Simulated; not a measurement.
# PtSe2 on SnSe2: bands of a van der Waals stack, part 2 of 4

On which sheet do the band edges of PtSe2 on SnSe2 lie?

DFT, PBE, plane-wave PAW, default files, scalar-relativistic (the session's first sound run).

So far, gap on the k-mesh (eV): step 2 (relaxation) 0.287.

## (3) Bands by sheet

The two sheets share one cell, so nothing needs unfolding; each state is weighed by the sheet it lies on.

File input.yaml:

```yaml
crystal:
  lattice:
    - [3.7675, 0.0, 0.0]
    - [-1.88375, 3.2627507088, 0.0]
    - [0.0, 0.0, 22.7367280191]
  atoms:
    - { symbol: Se, position: [0.3333333333, 0.6666666667, 0.6846536264] }
    - { symbol: Pt, position: [0.0, 0.0, 0.6277148771] }
    - { symbol: Se, position: [0.6666666667, 0.3333333333, 0.5714930621] }
    - { symbol: Se, position: [0.3333333333, 0.6666666667, 0.4547779406] }
    - { symbol: Sn, position: [0.0, 0.0, 0.3835490581] }
    - { symbol: Se, position: [0.6666666667, 0.3333333333, 0.3124290807] }
kpoints:
  mp_grid: { grid: [12, 12, 1] }
scf:
  occupations: { method: fermi_dirac, width: 0.02 }
  n_extra_bands: 9
hamiltonian:
  xc: pbe
  pseudopotentials: { kind: paw }
output:
  forces: true
  write_potential: true
  volumetric_format: []
  efg: { contact_densities: true }
  dos:
    projected: true
    de: 0.05
    e_range: [-30, 12]
    method: { smearing: { sigma: 0.12, scheme: gaussian } }
  eigenstates:
    kpoints:
      - [0.33333333, 0.33333333, 0.0]
      - [0.31666667, 0.31666667, 0.0]
      - [0.3, 0.3, 0.0]
      - [0.28333333, 0.28333333, 0.0]
      - [0.26666667, 0.26666667, 0.0]
      - [0.25, 0.25, 0.0]
      # [... 40 more points ...]
      - [0.36666667, 0.26666667, 0.0]
      - [0.35, 0.3, 0.0]
    e_range: [-6.0, 4.0]
    unfold:
      supercell_matrix: [[1, 0, 0], [0, 1, 0], [0, 0, 1]]
      layers: { axis: 3, edges: [0.014557, 0.513136, 0.982525] }
efield:
  axis: 3
  dipole_correction: true
```

Launch:

```bash
> dft run input.yaml --threads 4 --pin off --max-ram 12288MiB --backend cpu --events-out ev --progress --plain --runs-dir out
```

Numbers of over 12 decimals in the logs are rounded to 6 here.

The log of the run:

```text
[...]
Sn, Pt: output.efg is read without spin–orbit coupling, which moves field gradients at and beside such atoms by some per cent and up to a factor of two; PAW files take it under magnetization.noncollinear and magnetization.spin_orbit
[...]
Crystal: 6 atoms, lattice volume = 279.489 Å³
Basis set: ecut = 420 eV, 5499 PW (Γ), exchange–correlation on 54×54×320 points (8 copies of the dense FFT grid, shifted against one another)
Bands: 57, of which v1, the nominal top of the filled ones, is band 48 counted from 1 (47 counted from 0)
Symmetry: 6 space group operations
[...]
k-points: 19 of 144 (time reversal used)
[...]
SCF iter   1: F=—  HF=-40425.644800 eV  |F-HF|=—  |Δ(HF+E_count)|=         —  Δρ=2.16e-3  dr2=5.10e-2  ethr=1.77e-3  p=0.009 e·Å  D=5.65e-3 V/Å  ΔV_dip=-0.13 eV  dr2_dipole=3.28e-3  V_vac-E_F(+/−)=5.06/5.19 eV  ⟨swp⟩=8.3  Hψ=4410  notcnv=0  defer=1
[...]
SCF iter  10: F=-40425.633891 eV  HF=-40425.633891 eV  |F-HF|=2.95e-8  |Δ(HF+E_count)|=   1.91e-7  Δρ=1.93e-6  dr2=7.75e-9  ethr=1.04e-10  p=-0.007 e·Å  D=-4.33e-3 V/Å  ΔV_dip=0.10 eV  dr2_dipole=6.18e-11  V_vac-E_F(+/−)=5.24/5.14 eV  ⟨swp⟩=17.8  Hψ=7928  notcnv=0
SCF 1 converged in 10 iterations: F = -40425.633891 eV  dr2 = 7.75e-9
[...]
NSCF: frozen V_eff on 48 k-points
efield: sawtooth ramp at fractional position 0.9485 (kept from the solve that this one continues, or follows in the run), width 0.1000; the density the first Hamiltonian is built on has a dipole p = -0.007 e·Å; the dipole correction subtracts the counter field D = -4.33e-3 V/Å, which shifts the + side's vacuum level by +0.10 eV against the − side's; the planar-averaged density in the ramp window peaks in size at 8.5e-6 e/Å³
SCF converged after 10 iterations
Free energy (F): -40425.633891 eV
[...]
Internal energy: -40425.633840 eV  (E = F + TS)
E sigma→0 (E₀):  -40425.633866 eV
Entropy (-TS):   -0.000051 eV (-0.008 meV/atom)
Fermi energy:    2.569104 eV
Dipole field:    D = -0.004325 V/Å  (p = -0.006680 e·Å, saw-weighted, corrected)
Work function:   Φ+ = 5.2380 eV   Φ− = 5.1396 eV
[...]
--- Forces (eV/Å), atoms counted from 1 ---
  atom   1  Se     0.00000000     0.00000000     0.12080909
  atom   2  Pt    -0.00000000    -0.00000000     0.06313252
  atom   3  Se     0.00000000    -0.00000000     0.02686183
  atom   4  Se    -0.00000000    -0.00000000    -0.00544921
  atom   5  Sn    -0.00000000    -0.00000000    -0.08356532
  atom   6  Se     0.00000000     0.00000000    -0.12180283
  max |Σ_I F_I| component: 1.39e-5 eV/Å
--- PAW observables at the nuclei: V_zz in 10²¹ V/m², potentials from the cell's mean, atoms counted from 1 ---
  atom   1  Se V_zz =   -10.022504   η = 0.0000   by run symmetry: allowed
            electrostatic potential = -4703.867338 V   contact ρ = 262890.693046 e/Å³
  atom   2  Pt V_zz =    +6.814926   η = 0.0000   by run symmetry: allowed
            electrostatic potential = -16103.248574 V   contact ρ = 12084543.862454 e/Å³
  atom   3  Se V_zz =    -7.146105   η = 0.0000   by run symmetry: allowed
            electrostatic potential = -4703.746393 V   contact ρ = 262892.944063 e/Å³
  atom   4  Se V_zz =    -0.476048   η = 0.0000   by run symmetry: allowed
            electrostatic potential = -4704.205911 V   contact ρ = 262893.288407 e/Å³
  atom   5  Sn V_zz =    -0.510369   η = 0.0000   by run symmetry: allowed
            electrostatic potential = -8163.798139 V   contact ρ = 1236330.547433 e/Å³
  atom   6  Se V_zz =    -3.570998   η = 0.0000   by run symmetry: allowed
            electrostatic potential = -4704.266842 V   contact ρ = 262890.847709 e/Å³
--- Band table (eV; the first three rows and the last of 19) ---
  k-point 0: bands = [... 44 lower, 1.7519, 1.8813, 1.9874, 1.9874, 3.9035, 4.9403, 4.9403, 5.1163, ... 5 higher]
  k-point 1: bands = [... 44 lower, 1.7826, 1.8810, 2.0052, 2.2436, 4.0784, 4.5723, 4.8352, 5.5641, ... 5 higher]
  k-point 2: bands = [... 44 lower, 1.7204, 1.8508, 1.9649, 2.3916, 3.6388, 4.3140, 4.6453, 5.9603, ... 5 higher]
  k-point 18: bands = [... 44 lower, 0.5682, 0.5896, 1.1679, 1.3132, 3.5159, 3.8277, 3.9949, 6.9667, ... 5 higher]
```

Run time: 30 s. Hardware: 4 threads of Arm Neoverse V2, shared host; peak memory 1 GiB; 95 s of CPU time.

Numbers from this step:

```
free energy                                                         : -40425.6339 eV
Fermi energy                                                        : 2.569 eV
gap on the k-mesh                                                   : 0.2323 eV
zero of energy                                                      : valence-band maximum
share of occupied states in no projected shell                      : 0.0065 of the occupied states in the window
ionisation potential, upper face                                    : 5.362 eV
upper vacuum level less the lowest empty level (Kohn–Sham affinity) : 5.129 eV
ionisation potential, lower face                                    : 5.263 eV
```

A(k,E), total over k along the path and E. Zero: valence-band maximum.

Ten even steps from '_' (0.1 eV⁻¹) to '@' (7.5 eV⁻¹), each cell a mean:
```
==--..::------------::::::::::....::..::::__________..==++==
--======--------::____________..::--==..________________::--
........____________________________..::____________..::::..
________________________________________::..____..::..______
________________....______________________..::::::__________
____________::::::::--......------..________________________
________::::....--++**@@@@@@##**++==--..____________________
____::::..__::++--==++####**====++**++++==::....____________
====::::::====::++==::==**++==..__..==::::==------------====
::::----------==..__--==--======____..====::------==++==--::
++==--::::----....::++..__..====++--------==----==++----==++
..::--====--::----**--......--++==--::..::::----::..::::::..
::----==--==::::====..::::::::----========++****--::....::::
------::----::..==..____________::::--::--==**####++++++==--
..____::..__..==....--++++++--..::....--++++--::====..____..
....::..__::------++--......--==--==--::::..::::::++++--....
**##**======++==--______________::..::____....__..::++##%%**
==::--++++++==::__________________::::----::::==++==----::==
++==::..--::________________________::--::::::......::::--++
::--++++==--::..__________________....::--::..........====::
====--::::::==++====--::::::----==++++++++++==----====--====
--::....--==----==++**######**++==----..____..::::..__....--
```
Columns: k along the path (Å⁻¹) from 0 to 2.63; rows upwards: E (eV) from -5.58 to 1.67.

A(k,E), top over k along the path and E. Zero: valence-band maximum.

Ten even steps from '0' (0.06 eV⁻¹) to '9' (5.49 eV⁻¹), each cell a mean:
```
542233333310001100022000001465
233222333000000123310000000012
000000000000000000000000000000
000000000000000000000000000000
000000001100000000000000000000
000000232231113332000000000000
000123114678987654310000000000
002310364222222246332000000000
431013311000000001521200012344
221233210002331000143111124322
222222100021012100123422442122
112331001210001310003344311111
334432233210101133223678422223
444222210000000001222256866654
110000000147775210013411121011
110001114742114644432100122111
676433364100000131100110125676
112444420000000003123235653211
110112100000000000221232223211
113444310000000001222322111321
564323576543223467765433333355
421256546789999865420000000124
```
Columns: k along the path (Å⁻¹) from 0 to 2.63; rows upwards: E (eV) from -5.58 to 1.67.

A(k,E), bottom over k along the path and E. Zero: valence-band maximum.

Values in eV⁻¹, 12 rows by 16 columns, each cell a mean:
```
0.70 0.69 0.88 0.79 0.77 0.74 1.20 0.99 0.57 1.19 0.37 0.09 0.05 0.07 0.35 0.67
0.95 0.77 0.39 0.15 0.08 0.08 0.11 0.09 0.12 0.32 1.08 0.36 0.13 0.72 1.07 0.98
0.06 0.06 0.05 0.10 0.35 0.34 0.17 0.22 0.34 0.11 0.18 1.01 1.23 0.63 0.09 0.06
0.07 0.10 0.19 0.28 0.32 1.02 2.42 1.94 1.23 1.02 0.51 0.21 0.19 0.12 0.07 0.06
0.71 0.90 1.12 0.99 2.16 2.55 3.70 2.87 0.80 0.90 1.41 1.85 1.73 1.28 0.79 0.71
1.58 1.02 0.78 1.77 0.97 1.94 0.69 1.70 2.64 1.44 1.25 1.12 1.28 1.67 1.57 1.65
0.69 1.06 1.34 1.47 1.79 1.99 1.03 1.24 1.94 1.99 1.22 0.50 0.44 0.30 0.62 0.62
0.14 0.35 1.18 0.47 1.82 0.17 0.11 0.12 0.81 0.99 1.54 1.68 1.57 0.92 0.29 0.15
0.51 1.28 0.77 1.86 0.47 0.05 0.03 0.04 0.20 0.88 0.38 0.95 1.16 1.93 1.72 0.53
2.16 1.60 1.48 0.83 0.07 0.03 0.02 0.02 0.04 0.51 0.67 0.25 0.28 0.35 1.25 2.16
1.81 1.36 0.89 0.14 0.06 0.03 0.02 0.03 0.04 0.14 0.74 0.49 0.15 0.24 1.04 1.79
0.26 0.25 0.20 0.14 0.15 0.17 0.18 0.18 0.16 0.14 0.32 0.99 1.26 1.19 0.57 0.25
```
Columns: k along the path (Å⁻¹) from 0 to 2.63; rows upwards: E (eV) from -5.58 to 1.67.

Peaks of A(k,E) at the labelled points: for each region the eleven nearest the zero at most, each over 6 % of that point's highest, and the highest may be left out; weight and spread sum the levels within three half widths or 0.3 eV, so near peaks share levels. Peaks of the spectral function, the first 40 of 78 rows:

| point | weight on | E (eV) | A (1/eV) | weight near the peak | rms spread of levels (eV) |
| --- | --- | --- | --- | --- | --- |
| K | total | -4.38 | 4.985 | 3 | 0.202 |
| K | total | -4.1 | 4.834 | 2 | 0.139 |
| K | total | -3.76 | 8.093 | 2 | 0.013 |
| K | total | -2.88 | 4.377 | 1 | 0 |
| K | total | -2.56 | 4.366 | 1 | 0 |
| K | total | -1.88 | 7.947 | 2 | 0.011 |
| K | total | -1.28 | 5.116 | 2 | 0.073 |
| K | total | -1.14 | 5.082 | 2 | 0.073 |
| K | total | 1.06 | 4.318 | 1 | 0 |
| K | total | 1.38 | 4.994 | 2 | 0.084 |
| K | total | 1.54 | 4.873 | 2 | 0.084 |
| K | top | -5.18 | 4.759 | 1.891 | 0.083 |
| K | top | -4.6 | 1.061 | 0.293 | 0.101 |
| K | top | -4.38 | 0.696 | 0.333 | 0.168 |
| K | top | -3.76 | 6.948 | 1.772 | 0.013 |
| K | top | -2.88 | 4.274 | 0.998 | 0 |
| K | top | -2.56 | 4.084 | 0.956 | 0 |
| K | top | -1.86 | 2.525 | 0.601 | 0.01 |
| K | top | -1.28 | 4.104 | 1.499 | 0.072 |
| K | top | -1.16 | 3.441 | 1.499 | 0.072 |
| K | top | 1.38 | 4.471 | 1.861 | 0.084 |
| K | top | 1.54 | 4.385 | 1.861 | 0.084 |
| K | bottom | -5.34 | 0.462 | 0.109 | 0.063 |
| K | bottom | -4.6 | 3.745 | 1.707 | 0.108 |
| K | bottom | -4.38 | 4.289 | 2.667 | 0.201 |
| K | bottom | -4.1 | 4.185 | 1.866 | 0.139 |
| K | bottom | -3.74 | 1.178 | 0.228 | 0.003 |
| K | bottom | -1.88 | 5.456 | 1.399 | 0.011 |
| K | bottom | -1.14 | 1.644 | 0.501 | 0.065 |
| K | bottom | 1.06 | 3.823 | 0.96 | 0 |
| K | bottom | 1.54 | 0.488 | 0.139 | 0.082 |
| Γ | total | -5.48 | 8.611 | 3 | 0.087 |
| Γ | total | -5.3 | 5.298 | 3 | 0.087 |
| Γ | total | -3.18 | 8.039 | 2 | 0 |
| Γ | total | -2.32 | 4.169 | 1 | 0 |
| Γ | total | -1.46 | 4.505 | 1 | 0 |
| Γ | total | -1.06 | 8.636 | 2 | 0 |
| Γ | total | -0.68 | 10.29 | 5 | 0.105 |
| Γ | total | -0.48 | 10.52 | 5 | 0.105 |
| Γ | total | 1.46 | 4.079 | 1 | 0 |

The DOS has structure finer than the step of the table below, so its rows give means over 1 eV, whole bins alone (the curve runs from -23.7 to 4.60 eV). Peaks (eV: height): total -21.8: 38.2, -12.7: 9.07, -5.2: 8.50, -2.6: 8.72; Se 4p -5.2: 4.11, -1.7: 5.07, -1.1: 5.20, 1.9: 3.50; Pt 5d -5.2: 3.50, -3.9: 2.90, -2.6: 5.45, 1.9: 1.27; Se 4s -12.7: 7.86; Sn 5p -12.8: 0.516, -3.7: 0.648, -3.3: 0.804, 3.9: 1.45.

* holds the states left over by the projection beside any projected weight of its own. Table of DOS by E, zero at the valence-band maximum; means over each step; 7 of 9 lines; values in states/eV/cell:

| E (eV) | total | Se 4p | Pt 5d | Se 4s | Sn 5p | Sn 5s | Pt 6s |
| --- | --- | --- | --- | --- | --- | --- | --- |
| -23 | 0 | 0 | 0 | 0 | 0 | 0 | 0 |
| -22 | 9.95 | 0.0218 | 0 | 0.0154 | 0.00242 | 2.8e-4 | 3.0e-6 |
| -21 | 0.0465 | 5.0e-5 | 0 | 1.0e-5 | 7.1e-6 | 0 | 0 |
| -20 | 0 | 0 | 0 | 0 | 0 | 0 | 0 |
| -19 | 0 | 0 | 0 | 0 | 0 | 0 | 0 |
| -18 | 0 | 0 | 0 | 0 | 0 | 0 | 0 |
| -17 | 0 | 0 | 0 | 0 | 0 | 0 | 0 |
| -16 | 0 | 0 | 0 | 0 | 0 | 0 | 0 |
| -15 | 0.0280 | 5.8e-4 | 8.2e-5 | 0.0187 | 3.7e-4 | 0.00316 | 0.00504 |
| -14 | 1.39 | 0.0585 | 0.00713 | 0.962 | 0.0709 | 0.128 | 0.162 |
| -13 | 4.82 | 0.0897 | 0.210 | 4.02 | 0.316 | 0.0744 | 0.0855 |
| -12 | 1.76 | 0.0145 | 0.0203 | 1.58 | 0.111 | 0.0223 | 4.3e-4 |
| -11 | 0 | 0 | 0 | 0 | 0 | 0 | 0 |
| -10 | 0 | 0 | 0 | 0 | 0 | 0 | 0 |
| -9 | 0 | 0 | 0 | 0 | 0 | 0 | 0 |
| -8 | 0.713 | 0.254 | 4.6e-4 | 0.0408 | 3.6e-4 | 0.413 | 1.7e-4 |
| -7 | 1.27 | 0.457 | 0.0134 | 0.227 | 0.00117 | 0.557 | 0.00389 |
| -6 | 1.55 | 0.808 | 0.450 | 0.0527 | 0.00519 | 0.0175 | 0.207 |
| -5 | 5.25 | 2.53 | 2.06 | 0.151 | 0.346 | 0.0157 | 0.102 |
| -4 | 4.67 | 2.26 | 1.71 | 0.148 | 0.423 | 0.0184 | 0.0575 |
| -3 | 5.25 | 2.22 | 2.28 | 0.103 | 0.486 | 0.0221 | 0.0844 |
| -2 | 5.24 | 3.61 | 1.16 | 0.101 | 0.214 | 0.0190 | 0.0603 |
| -1 | 5.07 | 4.15 | 0.686 | 0.0343 | 0.0726 | 0.0194 | 0.0102 |
| 0 | 1.21 | 0.976 | 0.110 | 0.0138 | 0.0131 | 0.0669 | 0.00135 |
| 1 | 2.39 | 1.46 | 0.358 | 0.0507 | 0.0464 | 0.391 | 0.00293 |
| 2 | 3.37 | 2.18 | 0.788 | 0.0630 | 0.0536 | 0.186 | 0.00386 |
| 3 | 0.281 | 0.0656 | 0.00788 | 0.0323 | 0.143 | 6.6e-4 | 0.00536 |
| 4 | 2.49 | 0.637 | 0.0114 | 0.137 | 1.25 | 0.00550 | 0.0718 |

Simulated valence spectra by photon energy, shown to 13 eV, since a deeper line would dwarf them at some energies; the 100 % can be that line's tail at the edge; this run's widths, added to any smearing of the DOS itself: Gaussian 0.2 eV, Lorentzian 0.05 eV plus 0.08 an eV of depth. Table of intensity by binding energy, zero at the valence-band maximum; values in % of the maximum within 13 eV:

| binding energy (eV) | 21.2 eV | 40.8 eV | 600 eV | 1486.7 eV | 9251.7 eV |
| --- | --- | --- | --- | --- | --- |
| -1 | 1.29 | 0.896 | 1.67 | 1.40 | 1.36 |
| 0 | 15.2 | 5.39 | 15.1 | 11.5 | 9.88 |
| 1 | 64.2 | 29.0 | 64.5 | 53.1 | 47.3 |
| 2 | 62.3 | 39.3 | 63.7 | 56.4 | 53.8 |
| 3 | 58.1 | 51.8 | 59.4 | 57.9 | 58.2 |
| 4 | 74.0 | 61.8 | 74.6 | 70.0 | 69.3 |
| 5 | 77.0 | 64.9 | 77.4 | 72.5 | 71.8 |
| 6 | 25.9 | 19.0 | 27.5 | 24.5 | 26.5 |
| 7 | 6.97 | 3.86 | 12.0 | 10.7 | 18.9 |
| 8 | 2.99 | 1.59 | 6.43 | 5.59 | 10.3 |
| 9 | 1.14 | 0.957 | 3.47 | 2.84 | 4.35 |
| 10 | 0.688 | 0.797 | 3.95 | 3.18 | 5.29 |
| 11 | 0.474 | 0.993 | 6.80 | 5.59 | 10.8 |
| 12 | - | 2.70 | 22.8 | 19.5 | 42.7 |

Maxima picked by a test of local sharpness, so broad peaks and shoulders can be missing; peaks within 0.45 eV of a curve's cut are left out. Valence peaks, by row:

| photon energy (eV) | binding energy (eV) | height (% of the maximum within 13 eV) | main shell | its share (%) |
| --- | --- | --- | --- | --- |
| 21.2 | 5.126 | 81.43 | Pt 5d | 62.71 |
| 21.2 | 3.876 | 78.02 | Pt 5d | 62.74 |
| 21.2 | 2.576 | 100 | Pt 5d | 74.75 |
| 21.2 | 1.676 | 67.99 | Se 4p | 60.27 |
| 21.2 | 1.026 | 64.44 | Se 4p | 69.46 |
| 40.8 | 21.78 | 7.656 | Sn 4d | 98.96 |
| 40.8 | 12.78 | 5.953 | Pt 5d | 70.74 |
| 40.8 | 5.176 | 69.57 | Pt 5d | 95.31 |
| 40.8 | 3.826 | 66.68 | Pt 5d | 95.6 |
| 40.8 | 2.626 | 100 | Pt 5d | 97.74 |
| 600 | 21.78 | 181 | Sn 4d | 99.78 |
| 600 | 12.73 | 44.69 | Se 4s | 84.25 |
| 600 | 5.126 | 81.55 | Pt 5d | 60.3 |
| 600 | 3.876 | 78.72 | Pt 5d | 59.89 |
| 600 | 2.576 | 100 | Pt 5d | 71.96 |
| 600 | 1.676 | 69.26 | Se 4p | 58.68 |
| 600 | 1.076 | 65.06 | Se 4p | 67.89 |
| 1487 | 21.78 | 108.3 | Sn 4d | 99.67 |
| 1487 | 12.73 | 37.87 | Se 4s | 83.37 |
| 1487 | 5.126 | 76.57 | Pt 5d | 70.83 |
| 1487 | 3.826 | 74.36 | Pt 5d | 70.31 |
| 1487 | 2.626 | 100 | Pt 5d | 80.17 |
| 1487 | 1.726 | 59.79 | Se 4p | 47.87 |
| 1487 | 1.076 | 53.75 | Se 4p | 58.41 |
| 9252 | 21.78 | 37.43 | Sn 4d | 98.15 |
| 9252 | 12.73 | 81.85 | Se 4s | 91.43 |
| 9252 | 5.126 | 75.6 | Pt 5d | 70.93 |
| 9252 | 3.826 | 73.88 | Pt 5d | 69.97 |
| 9252 | 2.626 | 100 | Pt 5d | 79.26 |
| 9252 | 1.726 | 55.85 | Pt 5d | 50.62 |

From the valence-band maximum. The planar mean, electrostatic potential by z:

| z (Å) | planar mean, electrostatic potential (eV) |
| --- | --- |
| 0.0 | 5.31 |
| 0.5 | 5.29 |
| 1.0 | 5.27 |
| 1.5 | 5.26 |
| 2.0 | 5.26 |
| 2.5 | 5.26 |
| 3.0 | 5.26 |
| 3.5 | 5.26 |
| 4.0 | 5.26 |
| 4.5 | 5.24 |
| 5.0 | 5.18 |
| 5.5 | 4.90 |
| 6.0 | 3.63 |
| 6.5 | -0.698 |
| 7.0 | -2.64 |
| 7.5 | -3.70 |
| 8.0 | -4.57 |
| 8.5 | -2.36 |
| 9.0 | -2.73 |
| 9.5 | -4.64 |
| 10.0 | -3.58 |
| 10.5 | -2.57 |
| 11.0 | -0.370 |
| 11.5 | 3.40 |
| 12.0 | 2.58 |
| 12.5 | -1.63 |
| 13.0 | -3.26 |
| 13.5 | -6.59 |
| 14.0 | -11.4 |
| 14.5 | -11.6 |
| 15.0 | -7.01 |
| 15.5 | -3.31 |
| 16.0 | -1.76 |
| 16.5 | 2.48 |
| 17.0 | 4.71 |
| 17.5 | 5.21 |
| 18.0 | 5.32 |
| 18.5 | 5.35 |
| 19.0 | 5.36 |
| 19.5 | 5.36 |
| 20.0 | 5.36 |
| 20.5 | 5.36 |
| 21.0 | 5.36 |
| 21.5 | 5.36 |
| 22.0 | 5.34 |
| 22.5 | 5.32 |

Shapes are the site's partial DOS without matrix elements, which overweights lines from ligand s bands. Table of intensity by emission energy less the core level's binding energy, zero at the valence-band maximum; read off at these points; values in % of the unpolarised maximum:

| emission energy less the core level's binding energy (eV) | Se K-beta valence | Se K-beta valence, E along x | Se K-beta valence, E along y | Se K-beta valence, E along z | Se L3-N1 | Pt L-beta5 |
| --- | --- | --- | --- | --- | --- | --- |
| -23.0 | 0.924 | 0.909 | 0.909 | 0.953 | 1.35 | 2.74 |
| -22.0 | 1.06 | 1.04 | 1.04 | 1.09 | 1.71 | 3.07 |
| -21.0 | 1.15 | 1.13 | 1.13 | 1.19 | 2.06 | 3.47 |
| -20.0 | 1.25 | 1.23 | 1.23 | 1.29 | 2.55 | 3.95 |
| -19.0 | 1.39 | 1.36 | 1.36 | 1.45 | 3.38 | 4.54 |
| -18.0 | 1.60 | 1.56 | 1.56 | 1.67 | 4.79 | 5.29 |
| -17.0 | 1.89 | 1.83 | 1.83 | 2.01 | 7.36 | 6.24 |
| -16.0 | 2.32 | 2.22 | 2.22 | 2.51 | 12.7 | 7.48 |
| -15.0 | 2.96 | 2.78 | 2.78 | 3.31 | 26.1 | 9.09 |
| -14.0 | 3.81 | 3.55 | 3.55 | 4.33 | 57.1 | 11.0 |
| -13.0 | 4.58 | 4.32 | 4.32 | 5.09 | 97.0 | 13.2 |
| -12.0 | 5.18 | 5.05 | 5.05 | 5.45 | 72.7 | 15.5 |
| -11.0 | 6.20 | 6.24 | 6.24 | 6.13 | 29.8 | 18.3 |
| -10.0 | 8.25 | 8.48 | 8.48 | 7.79 | 14.4 | 22.6 |
| -9.0 | 12.2 | 12.7 | 12.7 | 11.1 | 9.07 | 29.1 |
| -8.0 | 19.4 | 20.4 | 20.4 | 17.3 | 8.25 | 39.2 |
| -7.0 | 30.3 | 31.6 | 31.6 | 27.9 | 9.94 | 53.6 |
| -6.0 | 46.5 | 48.7 | 48.7 | 42.0 | 8.32 | 71.5 |
| -5.0 | 64.6 | 66.9 | 66.9 | 60.0 | 8.54 | 88.3 |
| -4.0 | 76.5 | 76.9 | 76.9 | 75.7 | 8.33 | 98.5 |
| -3.0 | 86.4 | 84.9 | 84.9 | 89.6 | 6.98 | 98.8 |
| -2.0 | 98.3 | 92.4 | 92.4 | 110 | 5.78 | 88.6 |
| -1.7 | 100.0 | 93.3 | 93.3 | 113 | 5.13 | 83.9 |
| -1.6 | 100.0 | 93.2 | 93.2 | 113 | 4.88 | 82.2 |
| -1.0 | 92.6 | 87.0 | 87.0 | 104 | 3.50 | 71.5 |
| 0.0 | 58.0 | 54.2 | 54.2 | 65.5 | 1.94 | 53.6 |
| 1.0 | 29.3 | 27.3 | 27.3 | 33.2 | 1.15 | 38.7 |

(Part 2 of 4 ends here.)

[Logs are printed without paths, hosts, clocks, repeated set-up lines and the standing remarks that a program may print on its own settings, such as how far it seeks lower states.]

[Hosts, paths, dates, database ids (printed as entryN), source tags and the programs' standing remarks are cut or masked in the printed files.]

[Maps of the electrostatic potential energy from the program leave out the sawtooth potential of an applied field or a dipole correction, so their vacuum need not be flat; work functions include it.]
